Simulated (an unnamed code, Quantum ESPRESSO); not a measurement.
# Evanescent states of CsPbCl3, cubic perovskite type, lattice constant set to 5.73 Å, part 2 of 4

How good a tunnel barrier is CsPbCl3, cubic perovskite type, lattice constant set to 5.73 Å?

Quantum ESPRESSO 7.5; plane-wave DFT, PBE, GBRV ultrasoft pseudopotentials; cross-check by the unnamed code with PAW datasets.

So far. Step 2 (SCF with pw.x): The run needed 9 iterations to bring the estimated error under 1e-09 Ry.

## Step 3: Complex bands with pwcond.x

Level of this step: complex band structure by pwcond; plane-wave DFT, PBE, GBRV ultrasoft pseudopotentials (Quantum ESPRESSO).

ikind = 0 solves one period of the crystal for all kz, real and complex, at each energy and k across. ewind and epsproj trim the two-dimensional plane-wave basis; nz1 sets the subslabs.

cbs.in reads:

```
&inputcond
  outdir = './out'
  prefixl = 'scf'
  band_file = 'cbs'
  ikind = 0
  ewind = 4.0
  epsproj = 1e-05
  nz1 = 7
  energy0 = 4.48
  denergy = -0.16
/
4
  0.00000000 0.00000000 1.00000000
  0.50000000 0.00000000 1.00000000
  0.50000000 0.50000000 1.00000000
  0.25000000 0.00000000 1.00000000
41
```

On the command line:

```console
> OMP_NUM_THREADS=1 mpirun -n 2 pwcond.x -in cbs.in > cbs.out
```

Output:

```text
[banner, memory and clock lines left out]
Program PWCOND v.7.5 starts

          URL

     ./out/scf.save/

     IMPORTANT: XC functional enforced from input :
     Exchange-correlation= PBE
                           (   1   4   3   4   0   0   0)
     Any further DFT definition will be discarded
     Please, verify this is what you really want

     Check: negative core charge=   -0.000005

     negative rho (up, down):  5.914E-02 0.000E+00
     Reading collected, re-writing distributed wavefunctions

===== INPUT FILE containing the left lead =====

     GEOMETRY:

     lattice parameter (alat)  =      10.8281  a.u.
     the volume                =    1269.5812 (a.u.)^3
     the cross section         =     117.2484 (a.u.)^2
     l of the unit cell        =       1.0000 (alat)
     number of atoms/cell      =            5
     number of atomic types    =            3

     crystal axes: (cart. coord. in units of alat)
               a(1) = (  1.0000  0.0000  0.0000 )
               a(2) = (  0.0000  1.0000  0.0000 )
               a(3) = (  0.0000  0.0000  1.0000 )

   Cartesian axes

     site n.     atom                  positions (alat units)
          1        Cs     tau(  1)=(  0.0000  0.0000  1.0000  )
          2        Cl     tau(  2)=(  0.5000  0.5000  1.0000  )
          3        Pb     tau(  3)=(  0.5000  0.5000  0.5000  )
          4        Cl     tau(  4)=(  0.5000  0.0000  0.5000  )
          5        Cl     tau(  5)=(  0.0000  0.5000  0.5000  )

     nr1s                      =           45
     nr2s                      =           45
     nr3s                      =           45
     nr1sx                     =           45
     nr2sx                     =           45
     nr3sx                     =           45
     nr1                       =           50
     nr2                       =           50
     nr3                       =           50
     nr1x                      =           50
     nr2x                      =           50
     nr3x                      =           50

 _______________________________
  Radii of nonlocal spheres:

     type       ibeta     ang. mom.          radius (alat units)
       Cs         1         0                    0.2139
       Cs         2         0                    0.2139
       Cs         3         1                    0.2139
       Cs         4         1                    0.2139
       Cs         5         2                    0.2139
       Cs         6         2                    0.2139
       Cl         1         0                    0.1206
       Cl         2         0                    0.1206
       Cl         3         1                    0.1206
       Cl         4         1                    0.1206
       Cl         5         2                    0.1206
       Cl         6         2                    0.1206
       Pb         1         0                    0.2146
       Pb         2         0                    0.2146
       Pb         3         1                    0.2146
       Pb         4         1                    0.2146
       Pb         5         2                    0.2146
       Pb         6         2                    0.2146
----- General information -----

----- Complex band structure calculation -----

     nrx                       =           45
     nry                       =           45
     nz1                       =            7

     energy0               =         4.5E+00
     denergy               =        -1.6E-01
     nenergy               =         41
     ecut2d                =         4.0E+01
     ewind                 =         4.0E+00
     epsproj               =         1.0E-05

     number of k_|| points=    4
                       cryst. coord.
        k(    1) = (   0.0000000   0.0000000), wk =   0.2500000
        k(    2) = (   0.5000000   0.0000000), wk =   0.2500000
        k(    3) = (   0.5000000   0.5000000), wk =   0.2500000
        k(    4) = (   0.2500000   0.0000000), wk =   0.2500000
----- Information about left lead -----

     nocros                   =           36
     noins                    =           54
     norb                     =          126
     norbf                    =          126
     nrz                      =           45

      iorb      type   ibeta   ang. mom.   m       position (alat)
        1        1       1        0        1   taunew(   1)=(  0.0000  0.0000  0.0000)
        2        1       2        0        1   taunew(   2)=(  0.0000  0.0000  0.0000)
        3        1       3        1        1   taunew(   3)=(  0.0000  0.0000  0.0000)
        4        1       3        1        2   taunew(   4)=(  0.0000  0.0000  0.0000)
        5        1       3        1        3   taunew(   5)=(  0.0000  0.0000  0.0000)
        6        1       4        1        1   taunew(   6)=(  0.0000  0.0000  0.0000)
        7        1       4        1        2   taunew(   7)=(  0.0000  0.0000  0.0000)
        8        1       4        1        3   taunew(   8)=(  0.0000  0.0000  0.0000)
        9        1       5        2        1   taunew(   9)=(  0.0000  0.0000  0.0000)
       10        1       5        2        2   taunew(  10)=(  0.0000  0.0000  0.0000)
       11        1       5        2        3   taunew(  11)=(  0.0000  0.0000  0.0000)
       12        1       5        2        4   taunew(  12)=(  0.0000  0.0000  0.0000)
       13        1       5        2        5   taunew(  13)=(  0.0000  0.0000  0.0000)
       14        1       6        2        1   taunew(  14)=(  0.0000  0.0000  0.0000)
       15        1       6        2        2   taunew(  15)=(  0.0000  0.0000  0.0000)
       16        1       6        2        3   taunew(  16)=(  0.0000  0.0000  0.0000)
       17        1       6        2        4   taunew(  17)=(  0.0000  0.0000  0.0000)
       18        1       6        2        5   taunew(  18)=(  0.0000  0.0000  0.0000)
       19        2       1        0        1   taunew(  19)=(  0.5000  0.5000  0.0000)
       20        2       2        0        1   taunew(  20)=(  0.5000  0.5000  0.0000)
       21        2       3        1        1   taunew(  21)=(  0.5000  0.5000  0.0000)
       22        2       3        1        2   taunew(  22)=(  0.5000  0.5000  0.0000)
       23        2       3        1        3   taunew(  23)=(  0.5000  0.5000  0.0000)
       24        2       4        1        1   taunew(  24)=(  0.5000  0.5000  0.0000)
       25        2       4        1        2   taunew(  25)=(  0.5000  0.5000  0.0000)
       26        2       4        1        3   taunew(  26)=(  0.5000  0.5000  0.0000)
       27        2       5        2        1   taunew(  27)=(  0.5000  0.5000  0.0000)
[...]
49        3       5        2        5   taunew(  49)=(  0.5000  0.5000  0.5000)
       50        3       6        2        1   taunew(  50)=(  0.5000  0.5000  0.5000)
       51        3       6        2        2   taunew(  51)=(  0.5000  0.5000  0.5000)
       52        3       6        2        3   taunew(  52)=(  0.5000  0.5000  0.5000)
       53        3       6        2        4   taunew(  53)=(  0.5000  0.5000  0.5000)
       54        3       6        2        5   taunew(  54)=(  0.5000  0.5000  0.5000)
       55        2       1        0        1   taunew(  55)=(  0.5000  0.0000  0.5000)
       56        2       2        0        1   taunew(  56)=(  0.5000  0.0000  0.5000)
       57        2       3        1        1   taunew(  57)=(  0.5000  0.0000  0.5000)
       58        2       3        1        2   taunew(  58)=(  0.5000  0.0000  0.5000)
       59        2       3        1        3   taunew(  59)=(  0.5000  0.0000  0.5000)
       60        2       4        1        1   taunew(  60)=(  0.5000  0.0000  0.5000)
       61        2       4        1        2   taunew(  61)=(  0.5000  0.0000  0.5000)
       62        2       4        1        3   taunew(  62)=(  0.5000  0.0000  0.5000)
       63        2       5        2        1   taunew(  63)=(  0.5000  0.0000  0.5000)
       64        2       5        2        2   taunew(  64)=(  0.5000  0.0000  0.5000)
       65        2       5        2        3   taunew(  65)=(  0.5000  0.0000  0.5000)
       66        2       5        2        4   taunew(  66)=(  0.5000  0.0000  0.5000)
       67        2       5        2        5   taunew(  67)=(  0.5000  0.0000  0.5000)
       68        2       6        2        1   taunew(  68)=(  0.5000  0.0000  0.5000)
       69        2       6        2        2   taunew(  69)=(  0.5000  0.0000  0.5000)
       70        2       6        2        3   taunew(  70)=(  0.5000  0.0000  0.5000)
       71        2       6        2        4   taunew(  71)=(  0.5000  0.0000  0.5000)
       72        2       6        2        5   taunew(  72)=(  0.5000  0.0000  0.5000)
       73        2       1        0        1   taunew(  73)=(  0.0000  0.5000  0.5000)
       74        2       2        0        1   taunew(  74)=(  0.0000  0.5000  0.5000)
       75        2       3        1        1   taunew(  75)=(  0.0000  0.5000  0.5000)
       76        2       3        1        2   taunew(  76)=(  0.0000  0.5000  0.5000)
       77        2       3        1        3   taunew(  77)=(  0.0000  0.5000  0.5000)
       78        2       4        1        1   taunew(  78)=(  0.0000  0.5000  0.5000)
       79        2       4        1        2   taunew(  79)=(  0.0000  0.5000  0.5000)
       80        2       4        1        3   taunew(  80)=(  0.0000  0.5000  0.5000)
       81        2       5        2        1   taunew(  81)=(  0.0000  0.5000  0.5000)
       82        2       5        2        2   taunew(  82)=(  0.0000  0.5000  0.5000)
       83        2       5        2        3   taunew(  83)=(  0.0000  0.5000  0.5000)
       84        2       5        2        4   taunew(  84)=(  0.0000  0.5000  0.5000)
       85        2       5        2        5   taunew(  85)=(  0.0000  0.5000  0.5000)
       86        2       6        2        1   taunew(  86)=(  0.0000  0.5000  0.5000)
       87        2       6        2        2   taunew(  87)=(  0.0000  0.5000  0.5000)
       88        2       6        2        3   taunew(  88)=(  0.0000  0.5000  0.5000)
       89        2       6        2        4   taunew(  89)=(  0.0000  0.5000  0.5000)
       90        2       6        2        5   taunew(  90)=(  0.0000  0.5000  0.5000)
       91        1       1        0        1   taunew(  91)=(  0.0000  0.0000  1.0000)
       92        1       2        0        1   taunew(  92)=(  0.0000  0.0000  1.0000)
       93        1       3        1        1   taunew(  93)=(  0.0000  0.0000  1.0000)
       94        1       3        1        2   taunew(  94)=(  0.0000  0.0000  1.0000)
       95        1       3        1        3   taunew(  95)=(  0.0000  0.0000  1.0000)
       96        1       4        1        1   taunew(  96)=(  0.0000  0.0000  1.0000)
       97        1       4        1        2   taunew(  97)=(  0.0000  0.0000  1.0000)
       98        1       4        1        3   taunew(  98)=(  0.0000  0.0000  1.0000)
       99        1       5        2        1   taunew(  99)=(  0.0000  0.0000  1.0000)
      100        1       5        2        2   taunew( 100)=(  0.0000  0.0000  1.0000)
      101        1       5        2        3   taunew( 101)=(  0.0000  0.0000  1.0000)
      102        1       5        2        4   taunew( 102)=(  0.0000  0.0000  1.0000)
      103        1       5        2        5   taunew( 103)=(  0.0000  0.0000  1.0000)
      104        1       6        2        1   taunew( 104)=(  0.0000  0.0000  1.0000)
      105        1       6        2        2   taunew( 105)=(  0.0000  0.0000  1.0000)
      106        1       6        2        3   taunew( 106)=(  0.0000  0.0000  1.0000)
      107        1       6        2        4   taunew( 107)=(  0.0000  0.0000  1.0000)
      108        1       6        2        5   taunew( 108)=(  0.0000  0.0000  1.0000)
      109        2       1        0        1   taunew( 109)=(  0.5000  0.5000  1.0000)
      110        2       2        0        1   taunew( 110)=(  0.5000  0.5000  1.0000)
      111        2       3        1        1   taunew( 111)=(  0.5000  0.5000  1.0000)
      112        2       3        1        2   taunew( 112)=(  0.5000  0.5000  1.0000)
      113        2       3        1        3   taunew( 113)=(  0.5000  0.5000  1.0000)
      114        2       4        1        1   taunew( 114)=(  0.5000  0.5000  1.0000)
      115        2       4        1        2   taunew( 115)=(  0.5000  0.5000  1.0000)
      116        2       4        1        3   taunew( 116)=(  0.5000  0.5000  1.0000)
      117        2       5        2        1   taunew( 117)=(  0.5000  0.5000  1.0000)
      118        2       5        2        2   taunew( 118)=(  0.5000  0.5000  1.0000)
      119        2       5        2        3   taunew( 119)=(  0.5000  0.5000  1.0000)
      120        2       5        2        4   taunew( 120)=(  0.5000  0.5000  1.0000)
      121        2       5        2        5   taunew( 121)=(  0.5000  0.5000  1.0000)
      122        2       6        2        1   taunew( 122)=(  0.5000  0.5000  1.0000)
      123        2       6        2        2   taunew( 123)=(  0.5000  0.5000  1.0000)
      124        2       6        2        3   taunew( 124)=(  0.5000  0.5000  1.0000)
      125        2       6        2        4   taunew( 125)=(  0.5000  0.5000  1.0000)
      126        2       6        2        5   taunew( 126)=(  0.5000  0.5000  1.0000)
 ngper, shell number =          373          51
 ngper, n2d =          373         236
---  E-Ef =    4.4800000  k =    0.0000000   0.0000000
---  ie =          1  ik =          1
 Nchannels of the left tip =            0
 Right moving states:
   k1(2pi/a)   k2(2pi/a)   E-Ef (eV)
 Left moving states:
   k1(2pi/a)   k2(2pi/a)   E-Ef (eV)

---  E-Ef =    4.3200000  k =    0.0000000   0.0000000
---  ie =          2  ik =          1
 Nchannels of the left tip =            0
 Right moving states:
   k1(2pi/a)   k2(2pi/a)   E-Ef (eV)
 Left moving states:
   k1(2pi/a)   k2(2pi/a)   E-Ef (eV)
[... further energies and points left out ...]
---  E-Ef =   -1.7600000  k =    0.2500000   0.0000000
---  ie =         40  ik =          4
 Nchannels of the left tip =            1
 Right moving states:
   k1(2pi/a)   k2(2pi/a)   E-Ef (eV)
   0.3016621   0.0000000  -1.7600000
 Left moving states:
   k1(2pi/a)   k2(2pi/a)   E-Ef (eV)
  -0.3016621   0.0000000  -1.7600000

---  E-Ef =   -1.9200000  k =    0.2500000   0.0000000
---  ie =         41  ik =          4
 Nchannels of the left tip =            1
 Right moving states:
   k1(2pi/a)   k2(2pi/a)   E-Ef (eV)
   0.2286806   0.0000000  -1.9200000
 Left moving states:
   k1(2pi/a)   k2(2pi/a)   E-Ef (eV)
  -0.2286806   0.0000000  -1.9200000

Note: The following floating-point exceptions are signalling: IEEE_UNDERFLOW_FLAG
Note: The following floating-point exceptions are signalling: IEEE_UNDERFLOW_FLAG
```

Read from the output:

| Property | Result |
| --- | --- |
| peak of the smallest κ at the zone centre | 0.218 Å⁻¹ |
| energy of the peak at the zone centre | 0.64 eV |
| peak of the smallest κ at (1/2, 0) | 0.186 Å⁻¹ |
| peak of the smallest κ at (1/2, 1/2) | 0.143 Å⁻¹ |
| peak of the smallest κ at (1/4, 0) | 0.205 Å⁻¹ |

K across = (0, 0) in the cell's reciprocal vectors; values within 0.0025 1/Å of each other count once, columns are sorted by size at each energy, a dash where no further value was kept. The Im kz of the slowest decaying states by energy, zero at the highest filled level of the SCF mesh:

| energy (eV) | decay 1 (Å⁻¹) | decay 2 (Å⁻¹) | decay 3 (Å⁻¹) |
| --- | --- | --- | --- |
| -1.92 | 0.297 | 0.341 | 0.4 |
| -1.60 | 0.414 | 0.506 | 0.521 |
| -1.28 | 0.093 | 0.465 | 0.576 |
| -0.96 | 0.148 | 0.493 | 0.607 |
| -0.64 | 0.178 | 0.508 | 0.625 |
| -0.32 | 0.197 | 0.514 | 0.634 |
| -0.16 | 0.203 | 0.515 | 0.636 |
| 0.00 | 0.208 | 0.514 | 0.637 |
| 0.16 | 0.212 | 0.513 | 0.637 |
| 0.48 | 0.217 | 0.505 | 0.633 |
| 0.80 | 0.217 | 0.494 | 0.625 |
| 1.12 | 0.214 | 0.478 | 0.614 |
| 1.44 | 0.207 | 0.458 | 0.6 |
| 1.76 | 0.196 | 0.434 | 0.583 |
| 2.08 | 0.179 | 0.405 | 0.562 |
| 2.40 | 0.156 | 0.37 | 0.538 |
| 2.72 | 0.123 | 0.327 | 0.51 |
| 2.88 | 0.099 | 0.302 | 0.495 |
| 3.20 | 0.239 | 0.46 | 0.502 |
| 3.52 | 0.139 | 0.419 | 0.454 |
| 3.84 | 0.369 | 0.396 | 0.545 |
| 4.16 | 0.039 | 0.305 | 0.324 |
| 4.48 | 0.05 | 0.211 | 0.223 |

K across = (0, 0) in the cell's reciprocal vectors. The Re kz of states that move upwards by energy, zero at the highest filled level of the SCF mesh:

| energy (eV) | channel 1 (Å⁻¹) | channel 2 (Å⁻¹) |
| --- | --- | --- |
| -1.92 | 0.330 | - |
| -1.60 | 0.447 | - |
| -1.28 | - | - |
| -0.96 | - | - |
| -0.64 | - | - |
| -0.32 | - | - |
| -0.16 | - | - |
| 0.00 | - | - |
| 0.16 | - | - |
| 0.48 | - | - |
| 0.80 | - | - |
| 1.12 | - | - |
| 1.44 | - | - |
| 1.76 | - | - |
| 2.08 | - | - |
| 2.40 | - | - |
| 2.72 | - | - |
| 2.88 | - | - |
| 3.20 | -0.501 | - |
| 3.52 | -0.420 | - |
| 3.84 | -0.362 | 0.156 |
| 4.16 | - | - |
| 4.48 | - | - |

K across = (1/2, 0) in the cell's reciprocal vectors; values within 0.0025 1/Å of each other count once, columns are sorted by size at each energy, a dash where no further value was kept. The Im kz of the slowest decaying states by energy, zero at the highest filled level of the SCF mesh:

| energy (eV) | decay 1 (Å⁻¹) | decay 2 (Å⁻¹) | decay 3 (Å⁻¹) |
| --- | --- | --- | --- |
| -1.92 | 0.369 | 0.424 | 0.513 |
| -1.76 | 0.038 | 0.457 | 0.466 |
| -1.60 | 0.251 | 0.3 | 0.52 |
| -1.44 | 0.336 | 0.57 | 0.648 |
| -1.28 | 0.392 | 0.612 | 0.672 |
| -1.12 | 0.433 | 0.648 | 0.691 |
| -0.96 | 0.464 | 0.681 | 0.707 |
| -0.64 | 0.06 | 0.504 | 0.73 |
| -0.48 | 0.109 | 0.517 | 0.732 |
| -0.32 | 0.135 | 0.526 | 0.726 |
| -0.16 | 0.152 | 0.532 | 0.721 |
| 0.00 | 0.164 | 0.535 | 0.716 |
| 0.16 | 0.173 | 0.536 | 0.709 |
| 0.32 | 0.179 | 0.535 | 0.703 |
| 0.48 | 0.183 | 0.531 | 0.696 |
| 0.64 | 0.185 | 0.526 | 0.689 |
| 0.80 | 0.186 | 0.518 | 0.681 |
| 0.96 | 0.185 | 0.509 | 0.672 |
| 1.12 | 0.183 | 0.497 | 0.663 |
| 1.44 | 0.174 | 0.467 | 0.644 |
| 1.60 | 0.168 | 0.448 | 0.633 |
| 1.76 | 0.16 | 0.426 | 0.622 |
| 1.92 | 0.15 | 0.4 | 0.61 |
| 2.08 | 0.137 | 0.368 | 0.598 |
| 2.24 | 0.122 | 0.33 | 0.585 |
| 2.40 | 0.101 | 0.279 | 0.571 |
| 2.56 | 0.073 | 0.205 | 0.556 |
| 2.72 | 0.54 | 0.702 | 0.719 |
| 2.88 | 0.524 | 0.693 | 0.699 |
| 3.04 | 0.506 | 0.678 | 0.683 |
| 3.20 | 0.119 | 0.487 | 0.656 |
| 3.52 | 0.282 | 0.444 | 0.611 |
| 3.68 | 0.325 | 0.418 | 0.588 |
| 3.84 | 0.375 | 0.562 | 0.623 |
| 4.00 | 0.374 | 0.535 | 0.578 |
| 4.16 | 0.371 | 0.505 | 0.532 |
| 4.32 | 0.323 | 0.41 | 0.468 |
| 4.48 | 0.281 | 0.429 | 0.432 |

K across = (1/2, 1/2) in the cell's reciprocal vectors; values within 0.0025 1/Å of each other count once, columns are sorted by size at each energy, a dash where no further value was kept. Im kz of the slowest decaying states against energy, zero at the highest filled level of the SCF mesh:

| energy (eV) | decay 1 (Å⁻¹) | decay 2 (Å⁻¹) | decay 3 (Å⁻¹) |
| --- | --- | --- | --- |
| -1.92 | 0.182 | 0.501 | 0.773 |
| -1.60 | 0.214 | 0.253 | 0.552 |
| -1.28 | 0.34 | 0.588 | 0.779 |
| -0.96 | 0.403 | 0.469 | 0.54 |
| -0.64 | 0.438 | 0.634 | 0.735 |
| -0.32 | 0.456 | 0.649 | 0.809 |
| -0.16 | 0.46 | 0.654 | 0.829 |
| 0.00 | 0.01 | 0.462 | 0.659 |
| 0.16 | 0.088 | 0.461 | 0.662 |
| 0.48 | 0.129 | 0.452 | 0.666 |
| 0.80 | 0.142 | 0.433 | 0.667 |
| 1.12 | 0.142 | 0.404 | 0.665 |
| 1.44 | 0.131 | 0.361 | 0.659 |
| 1.76 | 0.108 | 0.295 | 0.65 |
| 2.08 | 0.062 | 0.171 | 0.638 |
| 2.40 | 0.623 | 0.777 | 0.81 |
| 2.72 | 0.021 | 0.603 | 0.75 |
| 2.88 | 0.184 | 0.592 | 0.736 |
| 3.20 | 0.291 | 0.567 | 0.705 |
| 3.52 | 0.35 | 0.538 | 0.67 |
| 3.84 | 0.389 | 0.502 | 0.632 |
| 4.16 | 0.418 | 0.46 | 0.59 |
| 4.48 | 0.408 | 0.442 | 0.543 |

K across = (1/4, 0) in the cell's reciprocal vectors; values within 0.0025 1/Å of each other count once, columns are sorted by size at each energy, a dash where no further value was kept. The Im kz of the slowest decaying states by energy, zero at the highest filled level of the SCF mesh:

| energy (eV) | decay 1 (Å⁻¹) | decay 2 (Å⁻¹) | decay 3 (Å⁻¹) |
| --- | --- | --- | --- |
| -1.92 | 0.039 | 0.287 | 0.356 |
| -1.76 | 0.416 | 0.452 | 0.558 |
| -1.44 | 0.558 | 0.562 | 0.637 |
| -1.28 | 0.593 | 0.609 | 0.665 |
| -0.96 | 0.116 | 0.642 | 0.668 |
| -0.80 | 0.14 | 0.659 | 0.681 |
| -0.64 | 0.157 | 0.673 | 0.691 |
| -0.32 | 0.18 | 0.69 | 0.694 |
| -0.16 | 0.188 | 0.677 | 0.702 |
| 0.00 | 0.195 | 0.666 | 0.707 |
| 0.32 | 0.202 | 0.648 | 0.712 |
| 0.48 | 0.204 | 0.638 | 0.711 |
| 0.80 | 0.205 | 0.62 | 0.708 |
| 0.96 | 0.204 | 0.61 | 0.705 |
| 1.12 | 0.201 | 0.599 | 0.701 |
| 1.44 | 0.193 | 0.576 | 0.692 |
| 1.60 | 0.187 | 0.564 | 0.687 |
| 1.76 | 0.18 | 0.551 | 0.681 |
| 2.08 | 0.16 | 0.522 | 0.667 |
| 2.24 | 0.148 | 0.506 | 0.66 |
| 2.56 | 0.113 | 0.47 | 0.633 |
| 2.72 | 0.086 | 0.45 | 0.617 |
| 2.88 | 0.042 | 0.428 | 0.59 |
| 3.20 | 0.377 | 0.527 | 0.562 |
| 3.36 | 0.347 | 0.491 | 0.542 |
| 3.52 | 0.313 | 0.449 | 0.52 |
| 3.84 | 0.218 | 0.338 | 0.472 |
| 4.00 | 0.135 | 0.251 | 0.445 |
| 4.32 | 0.113 | 0.383 | 0.496 |
| 4.48 | 0.136 | 0.346 | 0.431 |

(Part 2 of 4 ends here.)

[Logs are printed without paths, hosts, clocks, repeated set-up lines and the standing remarks that a program may print on its own settings, such as how far it seeks lower states.]

[Hosts, paths, dates, database ids (printed as entryN), source tags and the programs' standing remarks are cut or masked in the printed files.]

[Maps of the electrostatic potential energy from the unnamed code leave out the sawtooth potential of an applied field or a dipole correction, so their vacuum need not be flat; planar profiles and work functions include it.]
